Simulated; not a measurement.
# HfB2/SiC/Cd: conductance for both polarities, part 4 of 6

Wanted: the change of resistance of HfB2/SiC/Cd with the barrier's polarity. The lower electrode is HfB2 AlB2(0001), the upper one Cd hcp(0001); the barrier is SiC wurtzite(0001) (whole bilayers). In the first transport cell, after relaxation, the nearest pair of electrode and barrier is Hf–C at 2.51 Å, at a slant, at the lower face and Cd–Si at 3.13 Å, at a slant, at the upper one. All share a net of side 3.15 Å, which strains the lower electrode by +0.0 %, the upper one by +4.0 % and the barrier by +1.9 %, against typed lattice constants near PBE's. The first steps treat the bulk electrodes alone.

PBE DFT, plane waves, PAW files (the session's first sound run).

So far, transmission at the Fermi level (a spin, zone mean): step 5 (the open system: T(E), polarity C face on the lower …) 0.00255. Also channels of the lower lead: step 5 0.340.

**6. Conductance on a fine mesh, polarity C face on the lower electrode, gap between the electrodes 12.54 Å**

Level of this step: PBE DFT, plane waves, PAW files; ballistic transmission by layer matching between semi-infinite leads.

The conductance needs T(E) within ten thermal energies of the Fermi level, on steps under 1.5 kT, and a finer mesh (30×30), since the current can rest on few wavevectors.

File input.yaml:

```yaml
crystal:
  lattice:
    - [3.15, 0.0, 0.0]
    - [-1.575, 2.7279800219, 0.0]
    - [0.0, 0.0, 77.0770170458]
  atoms:
    - { symbol: Hf, position: [0.0, 0.0, 0.0908182526] }
    - { symbol: B, position: [0.33333333, 0.66666667, 0.1134273308] }
    - { symbol: B, position: [0.66666667, 0.33333333, 0.1134273308] }
    - { symbol: Hf, position: [0.0, 0.0, 0.1360364091] }
    - { symbol: B, position: [0.33333333, 0.66666667, 0.1586454874] }
    - { symbol: B, position: [0.66666667, 0.33333333, 0.1586454874] }
    - { symbol: Hf, position: [0.0, 0.0, 0.1812545656] }
    - { symbol: B, position: [0.33333333, 0.66666667, 0.2038636439] }
    - { symbol: B, position: [0.66666667, 0.33333333, 0.2038636439] }
    - { symbol: Hf, position: [0.0, 0.0, 0.2264727222] }
    - { symbol: B, position: [0.33333333, 0.66666667, 0.2490818004] }
    - { symbol: B, position: [0.66666667, 0.33333333, 0.2490818004] }
    - { symbol: Hf, position: [0.0, 0.0, 0.2716908787] }
    - { symbol: B, position: [0.33333333, 0.66666667, 0.294299957] }
    - { symbol: B, position: [0.66666667, 0.33333333, 0.294299957] }
    - { symbol: Hf, position: [0.0, 0.0, 0.3169090353] }
    - { symbol: B, position: [0.33333333, 0.66666667, 0.3395181135] }
    - { symbol: B, position: [0.66666667, 0.33333333, 0.3395181135] }
    - { symbol: Hf, position: [0.0, 0.0, 0.3621271918] }
    - { symbol: B, position: [0.33333333, 0.66666667, 0.3847362701] }
    - { symbol: B, position: [0.66666667, 0.33333333, 0.3847362701] }
    - { symbol: Hf, position: [0.0, 0.0, 0.4068080264] }
    - { symbol: C, position: [0.33333333, 0.66666667, 0.4293082497] }
    - { symbol: Si, position: [0.66666667, 0.33333333, 0.437569212] }
    - { symbol: C, position: [0.66666667, 0.33333333, 0.4622101535] }
    - { symbol: Si, position: [0.33333333, 0.66666667, 0.4702971296] }
    - { symbol: C, position: [0.33333333, 0.66666667, 0.4949837847] }
    - { symbol: Si, position: [0.66666667, 0.33333333, 0.5031484424] }
    - { symbol: C, position: [0.66666667, 0.33333333, 0.5279506725] }
    - { symbol: Si, position: [0.33333333, 0.66666667, 0.536415439] }
    - { symbol: Cd, position: [0.66666667, 0.33333333, 0.5694618788] }
    - { symbol: Cd, position: [0.33333333, 0.66666667, 0.6029211768] }
    - { symbol: Cd, position: [0.66666667, 0.33333333, 0.6369501291] }
    - { symbol: Cd, position: [0.33333333, 0.66666667, 0.6709790814] }
    - { symbol: Cd, position: [0.66666667, 0.33333333, 0.7050080337] }
    - { symbol: Cd, position: [0.33333333, 0.66666667, 0.739036986] }
    - { symbol: Cd, position: [0.66666667, 0.33333333, 0.7730659383] }
    - { symbol: Cd, position: [0.33333333, 0.66666667, 0.8070948906] }
    - { symbol: Cd, position: [0.66666667, 0.33333333, 0.8411238429] }
    - { symbol: Cd, position: [0.33333333, 0.66666667, 0.8751527952] }
    - { symbol: Cd, position: [0.66666667, 0.33333333, 0.9091817474] }
kpoints:
  mp_grid: { grid: [12, 12, 1] }
scf:
  occupations: { method: fermi_dirac, width: 0.1 }
  max_iter: 150
hamiltonian:
  xc: pbe
output:
  transmission:
    kmesh: [30, 30]
    e_range: [-0.26, 0.27]
    de: 0.0375
    leads: [[9, 12], [35, 37]]
```

Launch:

```console
$ dft run input.yaml --threads 4 --pin off --max-ram 12288MiB --backend cpu --events-out ev --progress --plain --runs-dir out
```

Numbers of over 12 decimals in the logs are rounded to 6 here.

The program printed:

```text
[...]
Crystal: 41 atoms, lattice volume = 662.333 Å³
Basis set: ecut = 420 eV, 12773 PW (Γ)
Bands: 302, of which v1, the nominal top of the filled ones, is band 251 counted from 1 (250 counted from 0)
Symmetry: 6 space group operations
[...]
k-points: 19 of 144 (time reversal used)
[...]
SCF iter   1: F=—  HF=-222320.630422 eV  |F-HF|=—  |Δ(HF+E_count)|=         —  Δρ=7.79e-3  dr2=1.17e2  ethr=1.77e-3  ⟨swp⟩=7.4  Hψ=23686  notcnv=0  defer=218
[...]
SCF iter  11: F=-222320.142291 eV  HF=-222320.142291 eV  |F-HF|=2.31e-8  |Δ(HF+E_count)|=   1.48e-9  Δρ=1.05e-6  dr2=3.25e-8  ethr=1.99e-11  ⟨swp⟩=20.4  Hψ=27060  notcnv=0
SCF 1 converged in 11 iterations: F = -222320.142291 eV  dr2 = 3.25e-8
[...]
transmission: 507 of 5005 steps passed
transmission: 1002 of 5005 steps passed
[...]
transmission: 5005 of 5005 steps passed
SCF converged after 11 iterations
Free energy (F): -222320.142291 eV
[...]
Internal energy: -222319.839228 eV  (E = F + TS)
E sigma→0 (E₀):  -222319.990759 eV
Entropy (-TS):   -0.303063 eV (-7.392 meV/atom)
Fermi energy:    13.162137 eV
[...]
--- Band table (eV; the first three rows and the last of 19) ---
  k-point 0: bands = [... 247 lower, 12.5947, 12.9772, 13.4419, 13.4419, 13.5458, 13.5728, 13.6513, 13.6513, ... 47 higher]
  k-point 1: bands = [... 247 lower, 12.6040, 12.8070, 13.1909, 13.4196, 13.4624, 13.6870, 13.7168, 13.9635, ... 47 higher]
  k-point 2: bands = [... 247 lower, 12.3428, 12.3991, 12.4697, 12.5120, 12.9845, 13.0010, 14.0462, 14.1348, ... 47 higher]
  k-point 18: bands = [... 247 lower, 13.1652, 13.1686, 13.3429, 13.3429, 13.3476, 13.3930, 13.3992, 13.6503, ... 47 higher]
--- Transmission ---
  basis      : 73 plane waves across, 55 finite elements along
  points     : 91, standing for a mesh of 30 x 30
  filling    : by the input's occupations and mesh, since the crystals that have channels conduct as metals do. If one of these is a semiconductor, that mesh has misplaced its level
[...]
filled         : 36.4 meV under the level at which it is neutral
    channels       : 3.211111e-1 a spin
    conductance    : 2.9902e14 S/m² at 300 K; may be off by some 0.0 % by where its bands' edges are placed, 19.7 % from the k-mesh, 2.6 % from the distance to neutral
    slowest decay  : 0.0269 /Å at (0.1000, 0.0333)
[...]
filled         : 24.1 meV under the level at which it is neutral
    channels       : 1.027778e0 a spin
[...]
slowest decay  : 0.0100 /Å at (0.2667, 0.0333)
  junction   : crystal 0 to crystal 1, 19.37 to 53.73 Å
    transmission   : 2.319988e-3 a spin
    conductance    : 2.1465e12 S/m² at 300 K (2.5263e12 on every other point, 2.1530e12 on every other energy)
    error estimate : 0.3 % from the energy spacing and 4.2 % from band edges of the leads and from resonances (wavevectors taken as independent; lower de), 30.4 % from the k-mesh, 49.1 % from the steps of its leads' Hamiltonians or their offsets (lay more layers), 10.8 % from the distance to neutral
    resistance     : 4.6365e-1 Ω µm² beyond half of each lead's own
```

Wall time 6.2 min (4 threads of Arm Neoverse V1, shared host); peak memory 5.3 GiB; 24 min of CPU time.

Numbers from this step:

```
transmission at the Fermi level (a spin, zone mean) : 0.002320
channels of the lower lead                          : 0.3211
channels of the upper lead                          : 1.028
ballistic conductance of the lower lead             : 2.99e14 S/m²
ballistic conductance of the upper lead             : 8.95e14 S/m²
junction conductance                                : 2.15e12 S/m²
error estimates by source, in the log's order       : 0.3, 4.2, 30.4, 49.1, 10.8 %
resistance-area product beyond the leads            : 0.4637 Ω um²
```

One spin. The transmission, zone mean by energy, zero at the Fermi level:

| energy (eV) | transmission, zone mean |
| --- | --- |
| -0.260 | 0.00126 |
| -0.223 | 0.00132 |
| -0.185 | 0.00149 |
| -0.147 | 0.00246 |
| -0.110 | 0.00212 |
| -0.072 | 0.00226 |
| -0.035 | 0.00202 |
| 0.003 | 0.00232 |
| 0.040 | 0.00265 |
| 0.077 | 0.00292 |
| 0.115 | 0.00317 |
| 0.152 | 0.00374 |
| 0.190 | 0.00420 |
| 0.228 | 0.00450 |
| 0.265 | 0.00480 |

One spin. Open channels, zone mean against energy, zero at the Fermi level:

| energy (eV) | lower lead | upper lead |
| --- | --- | --- |
| -0.260 | 0.208 | 0.832 |
| -0.223 | 0.214 | 0.886 |
| -0.185 | 0.241 | 0.912 |
| -0.147 | 0.268 | 0.912 |
| -0.110 | 0.308 | 0.928 |
| -0.072 | 0.334 | 0.994 |
| -0.035 | 0.334 | 0.988 |
| 0.003 | 0.321 | 1.03 |
| 0.040 | 0.328 | 0.954 |
| 0.077 | 0.354 | 0.968 |
| 0.115 | 0.421 | 0.974 |
| 0.152 | 0.401 | 1.02 |
| 0.190 | 0.401 | 1.02 |
| 0.228 | 0.428 | 1.03 |
| 0.265 | 0.457 | 1.07 |

Transmission over k1 and k2. At 0.0025 eV from the Fermi level.

Ten even steps from '0' (0.00 × 1e-2) to '9' (3.22 × 1e-2), each cell a mean:
```
000000360730000000021000000310
000000001200000000025000000241
000000000000000000001000000010
610000000000000000004300000000
470000000001000000001900000000
122000000000000000000301100000
771100000000000000000115820220
110000100000010000001000110341
000000000000121100000000000000
000000000001123222000000000000
000000000000123332100000000000
000000000000022332100000000000
000000000000010222110000000000
013200000010000002000000100000
603302620101000000000000100106
400000430200000000000000000123
100000000800000000000000000007
700000000640000000011000000002
100000000010000000000000000000
014100000052000000000200000000
002300000023000000002514200000
000003700720000000004902820000
```
Columns: k1 (b1) from -0.5 to 0.467; rows upwards: k2 (b2) from -0.5 to 0.467.

G = 2.1e12 S/m² (1/G = 0.466 Ω µm²). The largest error estimate is 49 %, from the leads' potential steps. In the worse lead the potential repeats within 54 meV, which the program flags as too much for a lead, so G carries that doubt. By hand, Landauer's formula with T at one energy: G = (e²/h) ΣT / A = 3.874e-5 S × 0.00464 / 8.593 Å² = 2.1e12 S/m², with T summed over both spins. The printed value averages T over the Fermi window and is 1.0 times this.

**7. Relaxation, polarity Si face on the lower electrode**

This step: PBE DFT, plane waves, PAW files.

System of this step: HfB2/SiC/Cd. The cell holds 18 atoms: 4 B, 2 Hf, 4 Si, 4 C and 4 Cd. Cell: a = 3.150 Å, b = 3.150 Å, c = 41.261 Å, α = 90.0°, β = 90.0°, γ = 120.0°. Vacuum lies along c.

The new interface needs a relaxation of its own, since bond lengths at the faces set the dipole and the overlap. A short slab in vacuum serves: only the barrier and the layers next to it are taken over, and later cells can add or drop layers in the barrier's middle. The dipole correction removes the field that unlike faces would set up across the vacuum.

File input.yaml:

```yaml
crystal:
  lattice:
    - [3.15, 0.0, 0.0]
    - [-1.575, 2.7279800219, 0.0]
    - [0.0, 0.0, 41.2611946446]
  atoms:
    - { symbol: B, position: [0.33333333, 0.66666667, 0.1938867759] }
    - { symbol: B, position: [0.66666667, 0.33333333, 0.1938867759] }
    - { symbol: Hf, position: [0.0, 0.0, 0.2361783289] }
    - { symbol: B, position: [0.33333333, 0.66666667, 0.2784698819] }
    - { symbol: B, position: [0.66666667, 0.33333333, 0.2784698819] }
    - { symbol: Hf, position: [0.0, 0.0, 0.3207614349] }
    - { symbol: Si, position: [0.33333333, 0.66666667, 0.3758178971] }
    - { symbol: C, position: [0.66666667, 0.33333333, 0.3907261845] }
    - { symbol: Si, position: [0.66666667, 0.33333333, 0.4364206913] }
    - { symbol: C, position: [0.33333333, 0.66666667, 0.4513289787] }
    - { symbol: Si, position: [0.33333333, 0.66666667, 0.4970234856] }
    - { symbol: C, position: [0.66666667, 0.33333333, 0.5119317729] }
    - { symbol: Si, position: [0.66666667, 0.33333333, 0.5576262798] }
    - { symbol: C, position: [0.33333333, 0.66666667, 0.5725345672] }
    - { symbol: Cd, position: [0.66666667, 0.33333333, 0.6046413479] }
    - { symbol: Cd, position: [0.33333333, 0.66666667, 0.67179864] }
    - { symbol: Cd, position: [0.66666667, 0.33333333, 0.738955932] }
    - { symbol: Cd, position: [0.33333333, 0.66666667, 0.8061132241] }
kpoints:
  mp_grid: { grid: [8, 8, 1] }
scf:
  occupations: { method: fermi_dirac, width: 0.1 }
  max_iter: 150
hamiltonian:
  xc: pbe
efield:
  axis: 3
  dipole_correction: true
relax:
  f_tol: 0.04
  max_steps: 90
output:
  forces: true
```

The program printed:

```text
[...]
Crystal: 18 atoms, lattice volume = 354.563 Å³
Basis set: ecut = 420 eV, 6869 PW (Γ), exchange–correlation on 48×48×576 points (8 copies of the dense FFT grid, shifted against one another)
Bands: 106, of which v1, the nominal top of the filled ones, is band 88 counted from 1 (87 counted from 0)
Symmetry: 6 space group operations
[...]
k-points: 10 of 64 (time reversal used)
[...]
SCF iter   1: F=—  HF=-68629.547262 eV  |F-HF|=—  |Δ(HF+E_count)|=         —  Δρ=7.03e-3  dr2=1.47e1  ethr=1.77e-3  p=0.109 e·Å  D=5.57e-2 V/Å  ΔV_dip=-2.30 eV  dr2_dipole=2.55e0  V_vac-E_F(+/−)=3.65/5.96 eV  ⟨swp⟩=9.4  Hψ=5198  notcnv=0  defer=30
[...]
SCF iter   9: F=-68629.202592 eV  HF=-68629.202610 eV  |F-HF|=1.82e-5  |Δ(HF+E_count)|=   6.80e-7  Δρ=1.02e-5  dr2=1.36e-5  ethr=2.27e-8  p=0.113 e·Å  D=5.79e-2 V/Å  ΔV_dip=-2.39 eV  dr2_dipole=4.85e-6  V_vac-E_F(+/−)=3.81/6.20 eV  ⟨swp⟩=4.1  Hψ=3433  notcnv=0
SCF 1 converged in 9 iterations: F = -68629.202592 eV  dr2 = 1.36e-5
[...]
relax step   1: F+E_penalty+E_count = -68629.20259230 eV  Δ(F+E_penalty+E_count) = +0.000e0 eV  max|allowed force component| = 1.489e1 eV/Å  Δτ_max = 0.0000 Å  (9 SCF iters, dr2 threshold 4.00e-5 eV, accepted)
[...]
SCF iter   6: F=-68631.893964 eV  HF=-68631.893993 eV  |F-HF|=2.93e-5  |Δ(HF+E_count)|=   3.94e-5  Δρ=4.83e-5  dr2=2.64e-5  ethr=5.68e-8  p=0.110 e·Å  D=5.62e-2 V/Å  ΔV_dip=-2.32 eV  dr2_dipole=4.37e-6  V_vac-E_F(+/−)=3.84/6.15 eV  ⟨swp⟩=4.0  Hψ=4414  notcnv=0
SCF 2 converged in 6 iterations: F = -68631.893964 eV  dr2 = 2.64e-5
relax step   2: F+E_penalty+E_count = -68631.89396397 eV  Δ(F+E_penalty+E_count) = -2.691e0 eV  max|allowed force component| = 5.986e0 eV/Å  Δτ_max = 0.1948 Å  (6 SCF iters, dr2 threshold 1.00e-4 eV, accepted)
[...]
SCF iter   7: F=-68632.842842 eV  HF=-68632.842888 eV  |F-HF|=4.59e-5  |Δ(HF+E_count)|=   9.49e-6  Δρ=3.80e-5  dr2=4.30e-5  ethr=5.68e-8  p=0.103 e·Å  D=5.28e-2 V/Å  ΔV_dip=-2.18 eV  dr2_dipole=8.55e-6  V_vac-E_F(+/−)=3.87/6.05 eV  ⟨swp⟩=3.3  Hψ=4311  notcnv=0
SCF 3 converged in 7 iterations: F = -68632.842842 eV  dr2 = 4.30e-5
[...]
relax step   3: F+E_penalty+E_count = -68632.84284194 eV  Δ(F+E_penalty+E_count) = -9.489e-1 eV  max|allowed force component| = 2.582e0 eV/Å  Δτ_max = 0.1935 Å  (7 SCF iters, dr2 threshold 1.00e-4 eV, accepted)
[...]
relax step   4: F+E_penalty+E_count = -68633.21273928 eV  Δ(F+E_penalty+E_count) = -3.699e-1 eV  max|allowed force component| = 6.217e-1 eV/Å  Δτ_max = 0.1947 Å  (6 SCF iters, dr2 threshold 1.00e-4 eV, accepted)
[...]
relax step   5: F+E_penalty+E_count = -68633.34511932 eV  Δ(F+E_penalty+E_count) = -1.324e-1 eV  max|allowed force component| = 4.588e-1 eV/Å  Δτ_max = 0.2000 Å  (8 SCF iters, dr2 threshold 2.42e-5 eV, accepted)
[...]
relax step   6: F+E_penalty+E_count = -68633.40545694 eV  Δ(F+E_penalty+E_count) = -6.034e-2 eV  max|allowed force component| = 2.274e-1 eV/Å  Δτ_max = 0.2000 Å  (7 SCF iters, dr2 threshold 1.32e-5 eV, accepted)
[...]
relax step   7: F+E_penalty+E_count = -68633.41359487 eV  Δ(F+E_penalty+E_count) = -8.138e-3 eV  max|allowed force component| = 2.278e-1 eV/Å  Δτ_max = 0.1133 Å  (7 SCF iters, dr2 threshold 1.27e-5 eV, accepted)
[...]
relax step   8: F+E_penalty+E_count = -68633.41647917 eV  Δ(F+E_penalty+E_count) = -2.884e-3 eV  max|allowed force component| = 3.094e-2 eV/Å  Δτ_max = 0.0236 Å  (5 SCF iters, dr2 threshold 1.27e-5 eV, accepted)
[...]
SCF iter   4: F=-68633.416483 eV  HF=-68633.416484 eV  |F-HF|=3.07e-8  |Δ(HF+E_count)|=   6.99e-8  Δρ=1.84e-6  dr2=3.72e-8  ethr=5.68e-11  p=0.098 e·Å  D=4.98e-2 V/Å  ΔV_dip=-2.06 eV  dr2_dipole=1.69e-8  V_vac-E_F(+/−)=3.95/6.01 eV  ⟨swp⟩=5.1  Hψ=3823  notcnv=0
SCF 9 converged in 4 iterations: F = -68633.416483 eV  dr2 = 3.72e-8
relax step   9: F+E_penalty+E_count = -68633.41648349 eV  Δ(F+E_penalty+E_count) = -4.322e-6 eV  max|allowed force component| = 3.047e-2 eV/Å  Δτ_max = 0.0000 Å  (4 SCF iters, accepted)
SCF converged after 4 iterations
Free energy (F): -68633.416483 eV
[...]
Internal energy: -68633.226013 eV  (E = F + TS)
E sigma→0 (E₀):  -68633.321248 eV
Entropy (-TS):   -0.190470 eV (-10.582 meV/atom)
Fermi energy:    7.619864 eV
Dipole field:    D = 0.049966 V/Å  (p = 0.097906 e·Å, saw-weighted, corrected)
Work function:   Φ+ = 3.9473 eV   Φ− = 6.0092 eV
[...]
--- Forces (eV/Å), atoms counted from 1 ---
  atom   1  B      0.00000000     0.00000000     0.00848526
  atom   2  B      0.00000000    -0.00000000    -0.00771474
  atom   3  Hf    -0.00000000    -0.00000000    -0.00066397
  atom   4  B      0.00000000     0.00000000    -0.00036611
  atom   5  B      0.00000000    -0.00000000     0.00000664
  atom   6  Hf     0.00000000    -0.00000000     0.00429999
  atom   7  Si     0.00000000     0.00000000    -0.00399060
  atom   8  C     -0.00000000     0.00000000     0.00712288
  atom   9  Si     0.00000000    -0.00000000    -0.00601060
  atom  10  C      0.00000000     0.00000000    -0.00323251
  atom  11  Si     0.00000000     0.00000000     0.01250525
  atom  12  C      0.00000000    -0.00000000    -0.01995347
  atom  13  Si     0.00000000    -0.00000000     0.03047101
  atom  14  C      0.00000000     0.00000000    -0.01880225
  atom  15  Cd     0.00000000     0.00000000    -0.00775773
  atom  16  Cd     0.00000000    -0.00000000     0.00034289
  atom  17  Cd    -0.00000000     0.00000000     0.00202606
  atom  18  Cd     0.00000000    -0.00000000     0.00327866
  max |Σ_I F_I| component: 4.66e-5 eV/Å
--- Relaxed structure (9 steps of the walk, 9 accepted, 0 SCFs on fresh bases) ---
  F+E_penalty+E_count = -68633.41648349 eV   max|allowed force component| = 3.047e-2 eV/Å
  atoms:
    - { symbol: B, position: [0.333333, 0.666667, 0.188822] }
    - { symbol: B, position: [0.666667, 0.333333, 0.188931] }
    - { symbol: Hf, position: [-3.826090224789801e-18, 0, 0.228285] }
    - { symbol: B, position: [0.333333, 0.666667, 0.271264] }
    - { symbol: B, position: [0.666667, 0.333333, 0.271714] }
    - { symbol: Hf, position: [-4.106411156556776e-18, 0, 0.312290] }
    - { symbol: Si, position: [0.333333, 0.666667, 0.372088] }
    - { symbol: C, position: [0.666667, 0.333333, 0.388134] }
    - { symbol: Si, position: [0.666667, 0.333333, 0.434905] }
    - { symbol: C, position: [0.333333, 0.666667, 0.449440] }
    - { symbol: Si, position: [0.333333, 0.666667, 0.496155] }
    - { symbol: C, position: [0.666667, 0.333333, 0.510532] }
    - { symbol: Si, position: [0.666667, 0.333333, 0.557492] }
    - { symbol: C, position: [0.333333, 0.666667, 0.570969] }
    - { symbol: Cd, position: [0.666667, 0.333333, 0.625585] }
    - { symbol: Cd, position: [0.333333, 0.666667, 0.687002] }
    - { symbol: Cd, position: [0.666667, 0.333333, 0.748630] }
    - { symbol: Cd, position: [0.333333, 0.666667, 0.814332] }
```

It took 78 s on 4 threads; peak memory 1.2 GiB.

The steps of the relaxation:

| step | energy less that of the first step (eV) | largest force component (eV/Å) |
| --- | --- | --- |
| 1 | 0.0000 | 14.8893 |
| 2 | -2.6914 | 5.9864 |
| 3 | -3.6402 | 2.5815 |
| 4 | -4.0101 | 0.6217 |
| 5 | -4.1425 | 0.4588 |
| 6 | -4.2029 | 0.2274 |
| 7 | -4.2110 | 0.2278 |
| 8 | -4.2139 | 0.0309 |
| 9 | -4.2139 | 0.0305 |

The run keeps the 6 symmetry operations that it works with, so distortions that break them were not tested.

The atoms that moved most (Å):

| atom | dx | dy | dz | length |
| --- | --- | --- | --- | --- |
| Cd15 | 0.000 | 0.000 | 0.864 | 0.864 |
| Cd16 | 0.000 | 0.000 | 0.627 | 0.627 |
| Cd17 | 0.000 | 0.000 | 0.399 | 0.399 |
| Hf6 | 0.000 | 0.000 | -0.350 | 0.350 |
| Cd18 | 0.000 | 0.000 | 0.339 | 0.339 |
| Hf3 | 0.000 | 0.000 | -0.326 | 0.326 |
| B4 | 0.000 | 0.000 | -0.297 | 0.297 |
| B5 | 0.000 | 0.000 | -0.279 | 0.279 |

The relaxed structure:

```cif
data_structure
_symmetry_space_group_name_H-M 'P 1'
_symmetry_Int_Tables_number 1
_cell_length_a 3.1500
_cell_length_b 3.1500
_cell_length_c 41.2612
_cell_angle_alpha 90.000
_cell_angle_beta 90.000
_cell_angle_gamma 120.000
_cell_volume 354.56
loop_
_atom_site_label
_atom_site_type_symbol
_atom_site_fract_x
_atom_site_fract_y
_atom_site_fract_z
_atom_site_occupancy
B1 B 0.33333 0.66667 0.18882 1
B2 B 0.66667 0.33333 0.18893 1
Hf3 Hf 0.00000 0.00000 0.22829 1
B4 B 0.33333 0.66667 0.27126 1
B5 B 0.66667 0.33333 0.27171 1
Hf6 Hf 0.00000 0.00000 0.31229 1
Si7 Si 0.33333 0.66667 0.37209 1
C8 C 0.66667 0.33333 0.38813 1
Si9 Si 0.66667 0.33333 0.43491 1
C10 C 0.33333 0.66667 0.44944 1
Si11 Si 0.33333 0.66667 0.49616 1
C12 C 0.66667 0.33333 0.51053 1
Si13 Si 0.66667 0.33333 0.55749 1
C14 C 0.33333 0.66667 0.57097 1
Cd15 Cd 0.66667 0.33333 0.62558 1
Cd16 Cd 0.33333 0.66667 0.68700 1
Cd17 Cd 0.66667 0.33333 0.74863 1
Cd18 Cd 0.33333 0.66667 0.81433 1
```

Numbers from this step:

```yaml
free_energy: -68633.4165 eV
fermi_energy: 7.620 eV
```

The largest force component on a free atom ends at 0.030 eV/Å. At one or more of this run's solves the program warned of density in the dipole ramp over its bound, where dipole, forces and levels can be off.

(Continued in part 5 of 6.)

[Logs are printed without paths, hosts, clocks, repeated set-up lines and the standing remarks that a program may print on its own settings, such as how far it seeks lower states.]

[Hosts, paths, dates, database ids (printed as entryN), source tags and the programs' standing remarks are cut or masked in the printed files.]
